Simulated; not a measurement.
**A defect in a wire: Ge wire along [110], 2 atoms a period, H-terminated, Sn in place of one edge or surface Ge**

Aim: how much does this defect scatter, and at which energies?

Calculated with an electronic-structure code; DFT PBE, plane waves, PAW; relaxation of a wire's period, in the first sound run; inputs show where later runs differ.

## Step 1: The starting structure

The cell holds 6 atoms: 4 H and 2 Ge. Cell: a = 10.041 Å, b = 9.347 Å, c = 4.073 Å, α = 90.0°, β = 90.0°, γ = 90.0°. Vacuum lies along a and b. The structure's axis is c.

## Step 2: Relaxation of atoms and period

Band widths follow the bond lengths, so the wire is relaxed first. The atoms and the third cell vector are free; the box across stays fixed as vacuum. A Fermi-Dirac smearing is set since the result may be a metal. The pressure printed is a third of the stress's trace over the whole box, vacuum included; only the stress along the axis is relaxed.

Input file input.yaml:

```yaml
crystal:
  lattice:
    - [10.041, 0.0, 0.0]
    - [0.0, 9.347, 0.0]
    - [0.0, 0.0, 4.0729350596]
  atoms:
    - { symbol: H, position: [0.338611692, 0.363753076, 0.0] }
    - { symbol: Ge, position: [0.428310569, 0.500025106, 0.0] }
    - { symbol: Ge, position: [0.571722579, 0.500025106, 0.5] }
    - { symbol: H, position: [0.661421456, 0.363753076, 0.5] }
    - { symbol: H, position: [0.661421456, 0.636297136, 0.5] }
    - { symbol: H, position: [0.338611692, 0.636297136, 0.0] }
kpoints:
  mp_grid: { grid: [1, 1, 20] }
scf:
  occupations: { method: fermi_dirac, width: 0.05 }
hamiltonian:
  xc: pbe
relax:
  cell: { fix: [a, b, alpha, beta, gamma] }
  max_steps: 60
```

Launch:

```bash
$ dft run input.yaml --threads 4 --pin off --max-ram 16384MiB --backend cpu --events-out ev --progress --plain --runs-dir out
```

Numbers of over 12 decimals in the logs are rounded to 6 here.

The program printed:

```text
Engine: dft, aarch64-unknown-linux-gnu
Pseudopotentials: kind: paw
Pseudopotential: H, paw, valence charge 1, recommended cutoff 420 eV (normal), H.paw
Pseudopotential: Ge, paw, valence charge 14, recommended cutoff 420 eV (normal), Ge.paw
Functional definition: PBE
  parameter kappa = 0.804
  parameter beta = 0.066725
  exchange = pbe_x(kappa = kappa, mu = beta*pi^2/3)
  correlation = pbe_c(beta = beta)
Crystal: 6 atoms, lattice volume = 382.258 Å³
Basis set: ecut = 420 eV, 7451 PW (Γ), exchange–correlation on 144×128×60 points (8 copies of the dense FFT grid, shifted against one another)
Bands: 22, of which v1, the nominal top of the filled ones, is band 16 counted from 1 (15 counted from 0)
Symmetry: 8 space group operations
Space group: Pmma (ITA 51), of the structure as read, at distance tolerance 7.3e-5 Å
k-points: 11 of 20
Non-local potential: H, projectors of the file, l = 0: 2, l = 1: 1
Non-local potential: Ge, projectors of the file, l = 0: 2, l = 1: 2, l = 2: 3, l = 3: 1
PAW form: soft (Blöchl's): semilocal exchange-correlation on the pseudo side does not see the compensation charge
PAW one-centre angular grid: H, 110 points (default); XC on 64 Gauss nodes
PAW one-centre angular grid: Ge, 590 points (default); XC on 64 Gauss nodes
Initial density: superposition of atomic densities (neutral atoms: chi_scale 0, normalization atom), corrected by the library's trained network
Initial wavefunctions: pseudopotential atomic-orbital guess
Functional: x = pbe(κ = 0.804, μ = 0.219515), c = pbe(β = 0.066725)
SCF iter   1: F=—  HF=-8652.686973 eV  |F-HF|=—  |Δ(HF+E_count)|=         —  Δρ=6.57e-4  dr2=4.92e-3  ethr=1.77e-3  ⟨swp⟩=6.7  Hψ=1311  notcnv=0
preconditioner: auto → Resta (q_TF=auto, 1.804 Å⁻¹)  ε∞=1.5  [insulator: Δε(μ)=2.764 eV  Ē_g=9.305 eV  σ=0.050 eV  W_gap=1.00  n_scr=38 (ndim 8)  ℏωp=6.6 eV  f_vac=0.723  D(μ)=0.00/eV (n_scr^D=0)  ε∞_Penn≈1.5  vacuum switching on, ρ_ref=6.3e-3 e/Å³]
SCF iter   2: F=—  HF=-8652.688535 eV  |F-HF|=—  |Δ(HF+E_count)|=   1.56e-3  Δρ=4.01e-4  dr2=1.28e-3  ethr=1.54e-5  ⟨swp⟩=3.0  Hψ=556  notcnv=0  defer=13
SCF iter   3: F=—  HF=-8652.690681 eV  |F-HF|=—  |Δ(HF+E_count)|=   2.15e-3  Δρ=2.43e-4  dr2=1.87e-4  ethr=4.01e-6  ⟨swp⟩=2.0  Hψ=446  notcnv=0  defer=13
SCF iter   4: F=—  HF=-8652.690572 eV  |F-HF|=—  |Δ(HF+E_count)|=   1.08e-4  Δρ=6.47e-5  dr2=9.41e-6  ethr=5.85e-7  ⟨swp⟩=2.0  Hψ=428  notcnv=0  defer=13
SCF iter   5: F=—  HF=-8652.690650 eV  |F-HF|=—  |Δ(HF+E_count)|=   7.78e-5  Δρ=1.75e-5  dr2=5.77e-7  ethr=2.94e-8  ⟨swp⟩=2.0  Hψ=419  notcnv=0  defer=15
SCF iter   6: F=-8652.690650 eV  HF=-8652.690650 eV  |F-HF|=7.42e-10  |Δ(HF+E_count)|=   2.87e-7  Δρ=2.64e-6  dr2=3.50e-8  ethr=3.13e-10  ⟨swp⟩=4.5  Hψ=820  notcnv=0
SCF 1 converged in 6 iterations: F = -8652.690650 eV  dr2 = 3.50e-8
  greatest PAW one-centre occupation: 0.998 electrons in one spin orbital (limit 2), on the Ge atom at site 2 (counted from 0), in its partial waves of l = 2
relax step   1: F+E_penalty+E_count = -8652.69064989 eV  Δ(F+E_penalty+E_count) = +0.000e0 eV  max|allowed force component| = 4.926e-1 eV/Å  Δτ_max = 0.0000 Å  P = -0.478 GPa  Ω = 382.258 Å³  fix = [a, b, alpha, beta, gamma]  reactions: a -0.573, b -0.483 GPa  (6 SCF iters, dr2 threshold 1.00e-7 eV, accepted)
Crystal: 6 atoms, lattice volume = 385.569 Å³
Basis set: ecut = 420 eV, 7511 PW (Γ), exchange–correlation on 144×128×60 points (8 copies of the dense FFT grid, shifted against one another)
Initial density: handed on by an earlier stage of this run
Initial wavefunctions: those handed on with the density
iter 1 solved again at ethr=1.26e-4 eV; its pass at ethr=3.10e-3 eV (dr2=4.04e-2 eV) is discarded
SCF iter   1: F=—  HF=-8652.726543 eV  |F-HF|=—  |Δ(HF+E_count)|=         —  Δρ=4.58e-3  dr2=4.26e-2  ethr=1.26e-4  ⟨swp⟩=1.1  Hψ=1285  notcnv=0
preconditioner: auto → Resta (q_TF=auto, 1.802 Å⁻¹)  ε∞=1.5  [insulator: Δε(μ)=2.961 eV  Ē_g=9.554 eV  σ=0.050 eV  W_gap=1.00  n_scr=38 (ndim 8)  ℏωp=6.6 eV  f_vac=0.729  D(μ)=0.00/eV (n_scr^D=0)  ε∞_Penn≈1.5  vacuum switching on, ρ_ref=6.6e-3 e/Å³]
SCF iter   2: F=—  HF=-8652.720511 eV  |F-HF|=—  |Δ(HF+E_count)|=   6.03e-3  Δρ=2.15e-3  dr2=8.20e-3  ethr=1.26e-4  ⟨swp⟩=2.1  Hψ=321  notcnv=0
SCF iter   3: F=—  HF=-8652.720128 eV  |F-HF|=—  |Δ(HF+E_count)|=   3.83e-4  Δρ=3.21e-4  dr2=2.77e-4  ethr=2.56e-5  ⟨swp⟩=2.0  Hψ=323  notcnv=0
SCF iter   4: F=—  HF=-8652.720105 eV  |F-HF|=—  |Δ(HF+E_count)|=   2.31e-5  Δρ=7.33e-5  dr2=2.17e-5  ethr=8.64e-7  ⟨swp⟩=2.0  Hψ=418  notcnv=0
SCF iter   5: F=—  HF=-8652.720103 eV  |F-HF|=—  |Δ(HF+E_count)|=   1.74e-6  Δρ=1.85e-5  dr2=1.01e-6  ethr=6.79e-8  ⟨swp⟩=2.0  Hψ=417  notcnv=0
SCF iter   6: F=-8652.720103 eV  HF=-8652.720103 eV  |F-HF|=8.08e-8  |Δ(HF+E_count)|=   2.94e-9  Δρ=5.18e-6  dr2=6.81e-8  ethr=1.87e-9  ⟨swp⟩=4.3  Hψ=766  notcnv=0
SCF 2 converged in 6 iterations: F = -8652.720103 eV  dr2 = 6.81e-8
relax step   2: F+E_penalty+E_count = -8652.72010287 eV  Δ(F+E_penalty+E_count) = -2.945e-2 eV  max|allowed force component| = 4.183e-1 eV/Å  Δτ_max = 0.0792 Å  P = +0.074 GPa  Ω = 385.569 Å³  energy of the carried Pulay correction = -4.689e-4 eV  fix = [a, b, alpha, beta, gamma]  reactions: a +0.231, b -0.038 GPa  (6 SCF iters, dr2 threshold 6.00e-7 eV, accepted)
Crystal: 6 atoms, lattice volume = 383.048 Å³
iter 1 solved again at ethr=3.05e-5 eV; its pass at ethr=3.10e-3 eV (dr2=9.77e-3 eV) is discarded
SCF iter   1: F=—  HF=-8652.735145 eV  |F-HF|=—  |Δ(HF+E_count)|=         —  Δρ=2.20e-3  dr2=9.75e-3  ethr=3.05e-5  ⟨swp⟩=1.2  Hψ=1321  notcnv=0
preconditioner: auto → Resta (q_TF=auto, 1.804 Å⁻¹)  ε∞=1.5  [insulator: Δε(μ)=2.898 eV  Ē_g=9.462 eV  σ=0.050 eV  W_gap=1.00  n_scr=38 (ndim 8)  ℏωp=6.6 eV  f_vac=0.720  D(μ)=0.00/eV (n_scr^D=0)  ε∞_Penn≈1.5  vacuum switching on, ρ_ref=6.5e-3 e/Å³]
SCF iter   2: F=—  HF=-8652.733744 eV  |F-HF|=—  |Δ(HF+E_count)|=   1.40e-3  Δρ=9.96e-4  dr2=1.79e-3  ethr=3.05e-5  ⟨swp⟩=1.5  Hψ=248  notcnv=0
SCF iter   3: F=—  HF=-8652.733641 eV  |F-HF|=—  |Δ(HF+E_count)|=   1.04e-4  Δρ=1.80e-4  dr2=8.89e-5  ethr=5.61e-6  ⟨swp⟩=2.3  Hψ=300  notcnv=0
SCF iter   4: F=—  HF=-8652.733705 eV  |F-HF|=—  |Δ(HF+E_count)|=   6.44e-5  Δρ=3.30e-5  dr2=3.98e-6  ethr=2.78e-7  ⟨swp⟩=2.0  Hψ=418  notcnv=0
SCF iter   5: F=-8652.733704 eV  HF=-8652.733704 eV  |F-HF|=1.43e-7  |Δ(HF+E_count)|=   1.22e-6  Δρ=9.18e-6  dr2=3.68e-7  ethr=1.87e-9  ⟨swp⟩=4.5  Hψ=821  notcnv=0
SCF 3 converged in 5 iterations: F = -8652.733704 eV  dr2 = 3.68e-7
relax step   3: F+E_penalty+E_count = -8652.73370424 eV  Δ(F+E_penalty+E_count) = -1.360e-2 eV  max|allowed force component| = 2.639e-2 eV/Å  Δτ_max = 0.0359 Å  P = -0.050 GPa  Ω = 383.048 Å³  energy of the carried Pulay correction = -1.122e-4 eV  fix = [a, b, alpha, beta, gamma]  reactions: a -0.063, b +0.004 GPa  (5 SCF iters, dr2 threshold 6.00e-7 eV, accepted)
[...]
relax step   4: F+E_penalty+E_count = -8652.73448688 eV  Δ(F+E_penalty+E_count) = -7.826e-4 eV  max|allowed force component| = 9.409e-3 eV/Å  Δτ_max = 0.0083 Å  P = -0.026 GPa  Ω = 382.266 Å³  energy of the carried Pulay correction = -1.127e-6 eV  fix = [a, b, alpha, beta, gamma]  reactions: a -0.017, b -0.009 GPa  (5 SCF iters, dr2 threshold 4.35e-8 eV, accepted)
[...]
relax step   5: F+E_penalty+E_count = -8652.73475692 eV  Δ(F+E_penalty+E_count) = -2.700e-4 eV  max|allowed force component| = 1.918e-3 eV/Å  Δτ_max = 0.0012 Å  P = +0.000 GPa  Ω = 381.424 Å³  energy of the carried Pulay correction = +1.188e-4 eV  fix = [a, b, alpha, beta, gamma]  reactions: a -0.005, b +0.007 GPa  (5 SCF iters, dr2 threshold 6.88e-9 eV, accepted)
Initial wavefunctions: pseudopotential atomic-orbital guess (no wavefunctions were taken with the density)
iter 1 solved again at ethr=1.76e-7 eV; its pass at ethr=3.10e-3 eV (dr2=5.64e-5 eV) is discarded
SCF iter   1: F=—  HF=-8652.734587 eV  |F-HF|=—  |Δ(HF+E_count)|=         —  Δρ=2.36e-6  dr2=4.51e-9  ethr=1.76e-7  ⟨swp⟩=3.3  Hψ=1887  notcnv=0
eigensolver tolerance schedule: the retry pair's looser diagonalisation over-reported the residual by 12502.64 of it (diagonalisation noise at 2.46 of the residual, at the tolerance the schedule requests for it); recorded, not acted on — ethr = c·dr2/N_el stays at c = 1.0e-1
preconditioner: auto → Resta (q_TF=auto, 1.805 Å⁻¹)  ε∞=1.5  [insulator: Δε(μ)=2.931 eV  Ē_g=9.480 eV  σ=0.050 eV  W_gap=1.00  n_scr=38 (ndim 8)  ℏωp=6.6 eV  f_vac=0.723  D(μ)=0.00/eV (n_scr^D=0)  ε∞_Penn≈1.5  vacuum switching on, ρ_ref=6.5e-3 e/Å³]
SCF iter   2: F=—  HF=-8652.734668 eV  |F-HF|=—  |Δ(HF+E_count)|=   8.10e-5  Δρ=1.09e-6  dr2=7.58e-10  ethr=1.41e-11  ⟨swp⟩=3.0  Hψ=550  notcnv=0
SCF iter   3: F=—  HF=-8652.734668 eV  |F-HF|=—  |Δ(HF+E_count)|=   3.13e-9  Δρ=4.90e-7  dr2=2.18e-10  ethr=2.37e-12  ⟨swp⟩=2.0  Hψ=418  notcnv=0
SCF iter   4: F=-8652.734668 eV  HF=-8652.734668 eV  |F-HF|=2.55e-11  |Δ(HF+E_count)|=  7.84e-10  Δρ=1.30e-7  dr2=2.14e-11  ethr=1.00e-12  ⟨swp⟩=3.0  Hψ=810  notcnv=0
SCF 6 converged in 4 iterations: F = -8652.734668 eV  dr2 = 2.14e-11
relax step   6: F+E_penalty+E_count = -8652.73466822 eV  Δ(F+E_penalty+E_count) = +8.869e-5 eV  max|allowed force component| = 1.896e-3 eV/Å  Δτ_max = 0.0000 Å  P = +0.001 GPa  Ω = 381.424 Å³  fix = [a, b, alpha, beta, gamma]  reactions: a -0.004, b +0.006 GPa  stress off target by 3.80e-4 GPa on what of the cell is left free  SCF on the basis re-selected at this cell (its energy is not comparable with the rows above)  (4 SCF iters)
basis re-selected at this cell: Δ(F+E_penalty+E_count) = +8.869e-5 eV, ΔP = +0.000 GPa vs the last step (what re-selecting the basis moved, of the pressure what is left beyond the Pulay correction that the steps carried, after the strain that the cell walked since its last selection, with what the two solves' SCF thresholds leave and, on support functions, any second-order correction that the steps lacked; it is no m [...]
SCF converged after 4 iterations
Free energy (F): -8652.734668 eV
Harris-Foulkes:  -8652.734668 eV  (|F-HF|=2.55e-11)
Internal energy: -8652.734668 eV  (E = F + TS)
E sigma→0 (E₀):  -8652.734668 eV
Fermi energy:    -2.495436 eV
--- Per-component energies (eV) ---
  E_band       = -636.381829
  E_kinetic    = 274.157426
  E_local      = -10617.213810  (includes V_loc(G=0)·N_el)
  E_nonlocal   = 846.145401
  E_hartree    = 4833.541924
  E_xc         = -184.904064
  E_vxc        = -172.640638  (∫ρ·V_xc dr)
  E_paw        = -4044.803875  (= ΣΔE_a)
  E_vpaw       = -633.909677  (= ΣTr[D̂ρ^β])
  E_aug_tail   = -0.004480  (compensation charges beyond the density's cutoff)
  E_ewald      = 240.346809
  E_smearing   = -0.000000  (= −TS)
  E_closure    = 0.000000  (closes the sum)
  Σ components = -8652.734668   (vs F -8652.734668, Δ=0.00e0)
--- Forces (eV/Å), atoms counted from 1 ---
  atom   1  H      0.00050452     0.00028985     0.00000000
  atom   2  Ge    -0.00189641     0.00000000     0.00000000
  atom   3  Ge     0.00189641     0.00000000     0.00000000
  atom   4  H     -0.00050452     0.00028985     0.00000000
  atom   5  H     -0.00050452    -0.00028985     0.00000000
  atom   6  H      0.00050452    -0.00028985     0.00000000
  max |Σ_I F_I| component: 3.25e-19 eV/Å
--- Stress (GPa, compression-positive) ---
       -0.004042       0.000000       0.000000
        0.000000       0.005859       0.000000
        0.000000       0.000000       0.000380
  P = ⅓ Tr σ = 0.0007 GPa (0.007 kbar)
--- Relaxed structure (5 steps of the walk, 5 accepted, 1 SCFs on fresh bases) ---
  F+E_penalty+E_count = -8652.73466822 eV   max|allowed force component| = 1.896e-3 eV/Å   (the final SCF, on the basis selected at the relaxed cell)
  cell:  # Å, volume = 381.4236 Å³
    - [10.041, 0.0, 0.0]
    - [0.0, 9.347, 0.0]
    - [0.0, 0.0, 4.064043]
  atoms:
    - { symbol: H, position: [0.341536, 0.367022, 0.0] }
    - { symbol: Ge, position: [0.432856, 0.500025106, 0.0] }
    - { symbol: Ge, position: [0.567177, 0.500025106, 0.5] }
    - { symbol: H, position: [0.658497, 0.367022, 0.5] }
    - { symbol: H, position: [0.658497, 0.633028, 0.5] }
    - { symbol: H, position: [0.341536, 0.633028, 0.0] }
```

Elapsed: 6.6 s, on 4 threads of Arm Neoverse V2, shared host; peak memory 0.65 GiB.

Relaxation path:

```csv
step,energy less that of the first step (eV),largest force component (eV/Å),pressure (GPa),volume (Å³)
1,0.0000,0.4926,-0.48,382.26
2,-0.0295,0.4183,0.07,385.57
3,-0.0431,0.0264,-0.05,383.05
4,-0.0438,0.0094,-0.03,382.27
5,-0.0441,0.0019,0.00,381.42
6*,-0.0440,0.0019,0.00,381.42
```

Relaxation steps marked * repeat the geometry before them on a plane-wave basis chosen anew for their cell, so energy and pressure can jump there.

The run keeps the 8 symmetry operations that it works with, so distortions that break them were not tested.

```csv
cell as run,before,after,change
c (Å),4.073,4.064,-0.2 %
```

The atoms that moved most (Å, along periodic axes as changes of fractional coordinates times the final cell, across vacuum about the mean position):

```csv
atom,dx,dy,dz,length
Ge2,0.046,0.000,0.000,0.046
Ge3,-0.046,0.000,0.000,0.046
H5,-0.029,-0.031,0.000,0.042
H6,0.029,-0.031,0.000,0.042
H4,-0.029,0.031,0.000,0.042
H1,0.029,0.031,0.000,0.042
```

The relaxed structure:

```xyz
6
Lattice="10.0410 0.0000 0.0000 0.0000 9.3470 0.0000 0.0000 0.0000 4.0640" Properties=species:S:1:pos:R:3
H     3.4294    3.4306    0.0000
Ge    4.3463    4.6737    0.0000
Ge    5.6950    4.6737    2.0320
H     6.6120    3.4306    2.0320
H     6.6120    5.9169    2.0320
H     3.4294    5.9169    0.0000
```

This step gave:

- cell length along the wire: 4.064 Å

The cell's length comes to 4.064 Å with spin left out.

## Step 3: The wire at its relaxed period

This step: DFT PBE, plane waves, PAW; channels and complex bands of a perfect wire.

At the relaxed period the Bloch states of the perfect wire are found at each energy: those that move forward count the open channels, and those that decay describe how a disturbance dies away inside the wire itself. An energy step of 0.035 eV is under the 0.039 eV that the program asks for its thermal average at 300 K.

Input file input.yaml:

```yaml
crystal:
  lattice:
    - [10.041, 0.0, 0.0]
    - [0.0, 9.347, 0.0]
    - [0.0, 0.0, 4.0640434509]
  atoms:
    - { symbol: H, position: [0.341535919, 0.367022257, 0.0] }
    - { symbol: Ge, position: [0.432855664, 0.500025106, 0.0] }
    - { symbol: Ge, position: [0.567177484, 0.500025106, 0.5] }
    - { symbol: H, position: [0.658497229, 0.367022257, 0.5] }
    - { symbol: H, position: [0.658497229, 0.633027955, 0.5] }
    - { symbol: H, position: [0.341535919, 0.633027955, 0.0] }
kpoints:
  mp_grid: { grid: [1, 1, 20] }
scf:
  occupations: { method: fermi_dirac, width: 0.05 }
hamiltonian:
  xc: pbe
output:
  transmission:
    e_range: [-1.26, 1.26]
    de: 0.035
    kmesh: [1, 1]
    reduced_basis: true
    leads: [[0, 0]]
basis:
  ecutwfc: "350 eV"
```

The program printed:

```text
Warning: basis.ecutwfc = 350 eV is below the records' recommended 420 eV, and the density's cutoff is lower with it unless basis.ecutrho_ratio is high enough to keep the records' density cutoff: compare with a run at a higher cutoff
[...]
Crystal: 6 atoms, lattice volume = 381.424 Å³
Basis set: ecut = 350 eV, 5659 PW (Γ)
Bands: 22, of which v1, the nominal top of the filled ones, is band 16 counted from 1 (15 counted from 0)
Symmetry: 8 space group operations
[...]
k-points: 11 of 20
[...]
SCF iter   1: F=—  HF=-8652.686567 eV  |F-HF|=—  |Δ(HF+E_count)|=         —  Δρ=7.43e-4  dr2=3.53e-3  ethr=1.77e-3  ⟨swp⟩=6.6  Hψ=1268  notcnv=0
[...]
SCF iter   7: F=-8652.689769 eV  HF=-8652.689769 eV  |F-HF|=2.09e-8  |Δ(HF+E_count)|=   2.78e-8  Δρ=2.74e-6  dr2=1.16e-8  ethr=3.13e-10  ⟨swp⟩=7.7  Hψ=805  notcnv=0
SCF 1 converged in 7 iterations: F = -8652.689769 eV  dr2 = 1.16e-8
[...]
transmission: 5 of 30 steps passed
transmission: 10 of 30 steps passed
[...]
transmission: 30 of 30 steps passed
Second SCF, for the conductance: iteration 1, dr2 1.607e-8 eV
Second SCF, for the conductance: iteration 2, dr2 1.846e-9 eV
transmission: 5 of 30 steps passed
transmission: 10 of 30 steps passed
[...]
transmission: 30 of 30 steps passed
SCF converged after 7 iterations
Free energy (F): -8652.689769 eV
[...]
Internal energy: -8652.689769 eV  (E = F + TS)
E sigma→0 (E₀):  -8652.689769 eV
Fermi energy:    -2.494358 eV
[...]
--- Band table (eV; the first three rows and the last of 11) ---
  k-point 0: bands = [... 12 lower, -7.4287, -6.1605, -5.3954, -3.9614, -1.0300, 0.5501, 1.1088, 1.3246, ... 2 higher]
  k-point 1: bands = [... 12 lower, -7.4175, -6.1627, -5.4019, -4.1203, -0.8170, 0.5550, 1.1206, 1.3469, ... 2 higher]
  k-point 2: bands = [... 12 lower, -7.3843, -6.1696, -5.4221, -4.4914, -0.2896, 0.5624, 1.1547, 1.3977, ... 2 higher]
  k-point 10: bands = [... 12 lower, -6.6051, -6.6051, -6.0927, -6.0927, 0.6983, 0.6983, 1.5616, 1.5616, ... 2 higher]
--- Transmission ---
  basis      : 683 plane waves across, 5 finite elements along
  points     : 1, standing for a mesh of 1 x 1
  filling    : by a second SCF (2 iterations) under fermi_dirac of width 0.025852 eV on a mesh of 1 x 1 x 51, whose Fermi level is -2.493879 eV
  energies   : 73 from -1.260000 to 1.260000 eV about the Fermi level, 0.035000 eV apart; the leads are filled to 0.000000 eV, and channels, transmission and decay are at 0.000000 eV
  crystal 0  : H4Ge2, at the sites [0, 0], period 4.0640 Å: whole cells are its period
    offset         : up to 0.0000 Å between an atom of the period and one for which it stands
    channels       : 0.000000e0 a spin
    conductance    : none, crystal 0 has no channel at the energies, or these end too early or step too widely for 300 K: set another output.transmission.e_range or a lower de, or, where they end at an eighth of basis.ecutwfc, a higher one
    slowest decay  : 0.1462 /Å at (0.0000, 0.0000)
```

Elapsed: 61 s, on 4 threads; peak memory 0.74 GiB.

Numbers from this step:

| Quantity | Value |
| --- | --- |
| channels at the energy nearest the Fermi level, one spin | 0 |
| slowest decay in the lead at the energy nearest the Fermi level | 0.1462 Å⁻¹ |
| band gap | 2.931 eV |

The open channels of the lead, one spin stays at 0 for energy from -1.26 to 1.26 eV.

The slowest values at each energy, most degenerate partners merged, listed up to 1.5 1/Å. The Im kz of the slowest decaying states by energy, zero at the Fermi level:

```csv
energy (eV),decay 1 (Å⁻¹),decay 2 (Å⁻¹),decay 3 (Å⁻¹),decay 4 (Å⁻¹)
-1.190,0.0917,0.596,0.744,1.10
-1.015,0.112,0.594,0.743,1.08
-0.805,0.128,0.589,0.741,1.05
-0.595,0.138,0.583,0.738,1.03
-0.385,0.144,0.575,0.733,0.998
-0.210,0.146,0.567,0.728,0.975
0.000,0.146,0.556,0.721,0.945
0.210,0.143,0.544,0.713,0.915
0.385,0.139,0.532,0.705,0.889
0.595,0.130,0.517,0.695,0.857
0.805,0.118,0.500,0.684,0.823
1.015,0.101,0.480,0.672,0.788
1.190,0.0813,0.463,0.661,0.757
```

By hand: a barrier of this wire, of length L, would pass T ∝ exp(−2κL) at this energy; with κ = 0.146 Å⁻¹ one decade takes ln 10 / (2κ) = 7.87 Å.

At the computed energy nearest the Fermi level there are 0 channels a spin; the gap is 2.93 eV.

(Continued in part 2 of 3.)

[Logs are printed without paths, hosts, clocks, repeated set-up lines and the standing remarks that a program may print on its own settings, such as how far it seeks lower states.]

[Hosts, paths, dates, database ids (printed as entryN), source tags and the programs' standing remarks are cut or masked in the printed files.]
